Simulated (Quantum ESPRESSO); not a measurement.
## PbF2 (Fluorocronite): zone-centre phonons

Which modes does PbF2 (Fluorocronite) have at the zone centre?

Method: DFT LDA, scalar-relativistic, plane waves, PseudoDojo norm-conserving pseudopotentials, in Quantum ESPRESSO 7.5.

The database entry behind the starting cell differs from later determinations by our own check (0.1 to 0.3 % short, probably kX units), so it need not match the best structure at ambient conditions.

**1. Starting point**

It takes space group Fm-3m (No. 225, cubic). The conventional cell has a = 5.927 Å, b = 5.927 Å, c = 5.927 Å, α = 90.00°, β = 90.00°, γ = 90.00°. Nearest to Pb lie 8 F at 2.57 Å. F has 4 Pb at 2.57 Å nearest. Farther neighbours and most contacts between anions are not listed.

**2. A probe with smearing**

Before anything dear is run, a loose run with smearing shows whether this is a metal and how far the cell is from rest.

Contents of probe.in:

```
 &control
    calculation='scf',
    prefix='x',
    outdir='./tmp',
    pseudo_dir='./pseudo',
    tprnfor=.true.,
    tstress=.true.,
    verbosity='high',
 /
 &system
    ibrav=2,
    celldm(1)=11.20101145,
    nat=3,
    ntyp=2,
    ecutwfc=92.0,
    occupations='smearing',
    smearing='gaussian',
    degauss=0.01,
 /
 &electrons
    conv_thr=1.0d-07,
    mixing_beta=0.7,
    electron_maxstep=100,
 /
ATOMIC_SPECIES
 Pb    207.2000  Pb.upf
 F      18.9984  F.upf
ATOMIC_POSITIONS crystal
 Pb     0.000000000   0.000000000   0.000000000
 F      0.750000000   0.750000000   0.750000000
 F      0.250000000   0.250000000   0.250000000
K_POINTS automatic
 6 6 6 0 0 0
```

Command:

```console
$ OMP_NUM_THREADS=1 mpirun -n 4 pw.x -nk 4 -in probe.in > probe.out
```

Log:

```text
[banners, grids, parts of the stress and lines that vanish by symmetry left out]
Program PWSCF v.7.5
     bravais-lattice index     =            2
     lattice parameter (alat)  =      11.2010  a.u.
[...]
kinetic-energy cutoff     =      92.0000  Ry
     charge density cutoff     =     368.0000  Ry
     scf convergence threshold =      1.0E-07
[...]
Exchange-correlation= SLA  PW   NOGX NOGC
                           (   1   4   0   0   0   0   0)
[...]
48 Sym. Ops., with inversion, found
[...]
(     0          1          0      )
                  (     0          0          1      )
[...]
(  0.0000000  1.0000000  0.0000000 )
                  (  0.0000000  0.0000000  1.0000000 )
[...]
(     1          0         -1      )
                  (     0          0         -1      )
[...]
(     0          1         -1      )
                  (     0          1          0      )
[...]
( -1.0000000  0.0000000  0.0000000 )
                  (  0.0000000  1.0000000  0.0000000 )
[...]
number of k points=    16  Gaussian smearing, width (Ry)=  0.0100
[...]
End of self-consistent calculation
[...]
the Fermi energy is     5.4909 ev
!    total energy              =    -238.99818534 Ry
[...]
convergence has been achieved in   8 iterations
[...]
atom    1 type  1   force =     0.00000000    0.00000000   -0.00000000
     atom    2 type  2   force =    -0.00000000    0.00000000    0.00000000
     atom    3 type  2   force =     0.00000000   -0.00000000   -0.00000000
[...]
Total force =     0.000000     Total SCF correction =     0.000000
[...]
total   stress  (Ry/bohr**3)                   (kbar)     P=      -45.31
[...]
XML data file, charge density, pseudopotentials, collected wavefunctions

   JOB DONE.
```

Run time: 6.5 s. Hardware: 4 MPI ranks of Intel Xeon Platinum 8259CL at 2.50GHz (Skylake/Cascade Lake), shared host.

Numbers from this step:

- volume per atom: 17.35 Å³
- pressure: -4.531 GPa
- gap on the k-mesh: 4.286 eV

A gap of 4.3 eV opens on this mesh, so the crystal is taken as an insulator; the start stands at -4.5 GPa.

**3. Relaxing the cell and atoms**

The relaxation runs at a cutoff a fifth above that of the response, since stress converges more slowly with the basis than frequencies do. Forces and stress are brought to rest with tight thresholds.

Contents of relax.in:

```
 &control
    calculation='vc-relax',
    prefix='x',
    outdir='./tmp',
    pseudo_dir='./pseudo',
    tprnfor=.true.,
    tstress=.true.,
    forc_conv_thr=2.0d-05,
    etot_conv_thr=1.0d-07,
    nstep=40,
 /
 &system
    ibrav=2,
    celldm(1)=11.20101145,
    nat=3,
    ntyp=2,
    ecutwfc=110,
    occupations='fixed',
    nbnd=16,
 /
 &electrons
    conv_thr=1.0d-11,
    mixing_beta=0.7,
    electron_maxstep=100,
 /
 &ions
 /
 &cell
    press_conv_thr=0.2,
 /
ATOMIC_SPECIES
 Pb    207.2000  Pb.upf
 F      18.9984  F.upf
ATOMIC_POSITIONS crystal
 Pb     0.000000000   0.000000000   0.000000000
 F      0.750000000   0.750000000   0.750000000
 F      0.250000000   0.250000000   0.250000000
K_POINTS automatic
 8 8 8 0 0 0
```

Command:

```console
$ OMP_NUM_THREADS=1 mpirun -n 4 pw.x -nk 4 -in relax.in > relax.out
```

Log:

```text
[banners, grids, parts of the stress and lines that vanish by symmetry left out]
[banner, memory and clock lines left out]
Program PWSCF v.7.5

[...]
kinetic-energy cutoff     =     110.0000  Ry
     charge density cutoff     =     440.0000  Ry
     scf convergence threshold =      1.0E-11
[...]
energy convergence thresh.=      1.0E-07
     force convergence thresh. =      2.0E-05
     press convergence thresh. =      2.0E-01
     Exchange-correlation= SLA  PW   NOGX NOGC
                           (   1   4   0   0   0   0   0)
[...]
48 Sym. Ops., with inversion, found
[...]
number of k points=    29
[...]
End of self-consistent calculation
[...]
highest occupied, lowest unoccupied level (ev):     4.8002    9.0676
!    total energy              =    -238.99823097 Ry
[...]
convergence has been achieved in  13 iterations
[...]
atom    1 type  1   force =     0.00000000    0.00000000    0.00000000
     atom    2 type  2   force =     0.00000000    0.00000000   -0.00000000
     atom    3 type  2   force =     0.00000000    0.00000000    0.00000000
     Total force =     0.000000     Total SCF correction =     0.000000
[...]
total   stress  (Ry/bohr**3)                   (kbar)     P=      -45.31
[...]
number of bfgs steps    =   0
[...]
CELL_PARAMETERS (alat= 11.20101145)
[...]
ATOMIC_POSITIONS (crystal)
Pb              -0.0000000000        0.0000000000       -0.0000000000
F                0.7500000000        0.7500000000        0.7500000000
F                0.2500000000        0.2500000000        0.2500000000
[...]
New effective cutoffs (rho, wfc):  446.11  111.71
[...]
End of self-consistent calculation
[...]
highest occupied, lowest unoccupied level (ev):     5.1696    9.4335
!    total energy              =    -239.00028038 Ry
[...]
convergence has been achieved in   7 iterations
[...]
atom    1 type  1   force =    -0.00000000   -0.00000000    0.00000000
     atom    2 type  2   force =    -0.00000000   -0.00000000    0.00000000
     atom    3 type  2   force =    -0.00000000    0.00000000   -0.00000000
     Total force =     0.000000     Total SCF correction =     0.000000
[...]
total   stress  (Ry/bohr**3)                   (kbar)     P=      -29.18
[...]
number of bfgs steps    =   1
[...]
CELL_PARAMETERS (alat= 11.20101145)
[...]
ATOMIC_POSITIONS (crystal)
Pb               0.0000000000       -0.0000000000       -0.0000000000
[...]
New effective cutoffs (rho, wfc):  456.68  114.35
[...]
End of self-consistent calculation
[...]
highest occupied, lowest unoccupied level (ev):     5.7525   10.0059
!    total energy              =    -239.00153137 Ry
[...]
convergence has been achieved in  10 iterations
[...]
atom    1 type  1   force =    -0.00000000   -0.00000000   -0.00000000
     atom    2 type  2   force =     0.00000000    0.00000000   -0.00000000
     atom    3 type  2   force =    -0.00000000   -0.00000000    0.00000000
     Total force =     0.000000     Total SCF correction =     0.000000
[...]
total   stress  (Ry/bohr**3)                   (kbar)     P=       -0.91
[...]
number of bfgs steps    =   2
[...]
CELL_PARAMETERS (alat= 11.20101145)
[...]
ATOMIC_POSITIONS (crystal)
[...]
New effective cutoffs (rho, wfc):  457.02  114.44
[...]
End of self-consistent calculation
[...]
highest occupied, lowest unoccupied level (ev):     5.7714   10.0244
!    total energy              =    -239.00153244 Ry
[...]
convergence has been achieved in   7 iterations
[...]
atom    1 type  1   force =    -0.00000000   -0.00000000    0.00000000
     atom    2 type  2   force =     0.00000000    0.00000000   -0.00000000
     atom    3 type  2   force =     0.00000000   -0.00000000    0.00000000
     Total force =     0.000000     Total SCF correction =     0.000000
[...]
total   stress  (Ry/bohr**3)                   (kbar)     P=        0.06
[...]
number of bfgs steps    =   3
[...]
small trust_radius: resetting bfgs history
[...]
CELL_PARAMETERS (alat= 11.20101145)
[...]
ATOMIC_POSITIONS (crystal)
[...]
New effective cutoffs (rho, wfc):  457.01  114.44
[...]
End of self-consistent calculation
[...]
highest occupied, lowest unoccupied level (ev):     5.7709   10.0238
!    total energy              =    -239.00153244 Ry
[...]
convergence has been achieved in   5 iterations
[...]
atom    1 type  1   force =    -0.00000000   -0.00000000    0.00000000
     atom    2 type  2   force =    -0.00000000   -0.00000000    0.00000000
     atom    3 type  2   force =    -0.00000000   -0.00000000   -0.00000000
     Total force =     0.000000     Total SCF correction =     0.000000
[...]
total   stress  (Ry/bohr**3)                   (kbar)     P=        0.04
[...]
bfgs converged in   5 scf cycles and   4 bfgs steps
[...]
End of BFGS Geometry Optimization
     Final enthalpy           =    -239.0015324403 Ry
     File ./tmp/x.bfgs deleted, as requested
[...]
CELL_PARAMETERS (alat= 11.20101145)
[...]
ATOMIC_POSITIONS (crystal)
[...]
F                0.7500000000        0.7500000000        0.7500000000
F                0.2500000000        0.2500000000        0.2500000000
[...]
Final scf calculation at the relaxed structure.
[...]
kinetic-energy cutoff     =     110.0000  Ry
     charge density cutoff     =     440.0000  Ry
     scf convergence threshold =      1.0E-13
[...]
press convergence thresh. =      2.0E-01
     Exchange-correlation= SLA  PW   NOGX NOGC
                           (   1   4   0   0   0   0   0)
[...]
48 Sym. Ops., with inversion, found
[...]
number of k points=    29
[...]
c_bands:  1 eigenvalues not converged
[...]
End of self-consistent calculation
[...]
highest occupied, lowest unoccupied level (ev):     5.7709   10.0238
!    total energy              =    -239.00153050 Ry
[...]
convergence has been achieved in  16 iterations
[...]
atom    1 type  1   force =     0.00000000    0.00000000    0.00000000
     atom    2 type  2   force =     0.00000000   -0.00000000    0.00000000
     atom    3 type  2   force =     0.00000000    0.00000000   -0.00000000
     Total force =     0.000000     Total SCF correction =     0.000000
[...]
total   stress  (Ry/bohr**3)                   (kbar)     P=        0.03
[...]
XML data file, charge density, pseudopotentials, collected wavefunctions
```

Wall time 89 s (4 MPI ranks).

Relaxation path:

```csv
step,energy less that of the first step (eV),largest force (eV/Å),pressure (GPa),volume (Å³)
1,0.0000,0.0000,-4.53,52.06
2,-0.0279,0.0000,-2.92,50.87
3,-0.0449,0.0000,-0.09,49.11
4,-0.0449,0.0000,0.01,49.06
5,-0.0449,0.0000,0.00,49.06
6,-0.0449,0.0000,0.00,49.06
```

```csv
"conventional cell, symmetrised",before,after,change
a (Å),5.927,5.811,-2.0 %
b (Å),5.927,5.811,-2.0 %
c (Å),5.927,5.811,-2.0 %
volume (Å³/atom),17.35,16.35,-5.8 %
```

The relaxed structure:

```xyz
3
Lattice="-2.9056 0.0000 2.9056 0.0000 2.9056 2.9056 -2.9056 2.9056 0.0000" Properties=species:S:1:pos:R:3 pbc="T T T"
Pb    0.0000    0.0000    0.0000
F    -4.3583    4.3583    4.3583
F    -1.4528    1.4528    1.4528
```

The last row of the table of steps is pw.x's closing run on a basis chosen anew for the final cell, so its energy can jump.

Numbers from this step:

| Property | Result |
| --- | --- |
| volume per atom | 16.35 Å³ |
| pressure | 0.003000 GPa |
| gap on the k-mesh | 4.253 eV |

The volume changes by -5.8 % from the cell with which this run began.

**4. Self-consistent run for the response**

The response is built on this ground state, so it is converged far tighter than an energy would need. With a gap, occupations are fixed, which also allows the response to an electric field.

Contents of scf.in:

```
 &control
    calculation='scf',
    prefix='x',
    outdir='./tmp',
    pseudo_dir='./pseudo',
    tprnfor=.true.,
    tstress=.true.,
 /
 &system
    ibrav=2,
    celldm(1)=10.98143784,
    nat=3,
    ntyp=2,
    ecutwfc=92.0,
    occupations='fixed',
    nbnd=16,
 /
 &electrons
    conv_thr=1.0d-12,
    mixing_beta=0.7,
    electron_maxstep=100,
 /
ATOMIC_SPECIES
 Pb    207.2000  Pb.upf
 F      18.9984  F.upf
ATOMIC_POSITIONS crystal
 Pb     0.000000000   0.000000000   0.000000000
 F      0.750000000   0.750000000   0.750000000
 F      0.250000000   0.250000000   0.250000000
K_POINTS automatic
 8 8 8 0 0 0
```

Command:

```console
$ OMP_NUM_THREADS=1 mpirun -n 4 pw.x -nk 4 -in scf.in > scf.out
```

Log:

```text
[banners, grids, parts of the stress and lines that vanish by symmetry left out]
[banner, memory and clock lines left out]
Program PWSCF v.7.5

[...]
kinetic-energy cutoff     =      92.0000  Ry
     charge density cutoff     =     368.0000  Ry
     scf convergence threshold =      1.0E-12
[...]
Exchange-correlation= SLA  PW   NOGX NOGC
                           (   1   4   0   0   0   0   0)
[...]
48 Sym. Ops., with inversion, found
[...]
number of k points=    29
[...]
End of self-consistent calculation
[...]
highest occupied, lowest unoccupied level (ev):     5.7709   10.0238
!    total energy              =    -239.00148442 Ry
[...]
convergence has been achieved in  14 iterations
[...]
atom    1 type  1   force =     0.00000000    0.00000000    0.00000000
     atom    2 type  2   force =     0.00000000    0.00000000    0.00000000
     atom    3 type  2   force =     0.00000000    0.00000000    0.00000000
     Total force =     0.000000     Total SCF correction =     0.000000
[...]
total   stress  (Ry/bohr**3)                   (kbar)     P=       -0.03
[...]
XML data file, charge density, pseudopotentials, collected wavefunctions
```

Wall time 16 s (4 MPI ranks).

Numbers from this step:

* pressure: -0.003000 GPa

The cell stands at -0.0030 GPa, close enough for phonons.

[end of part 1 of 4]

[Host names and launcher messages were left out of these logs when they were recorded.]

[Logs are printed without paths, hosts, clocks, repeated set-up lines and the standing remarks that a program may print on its own settings, such as how far it seeks lower states.]

[Hosts, paths, dates, database ids (printed as entryN), source tags and the programs' standing remarks are cut or masked in the printed files.]
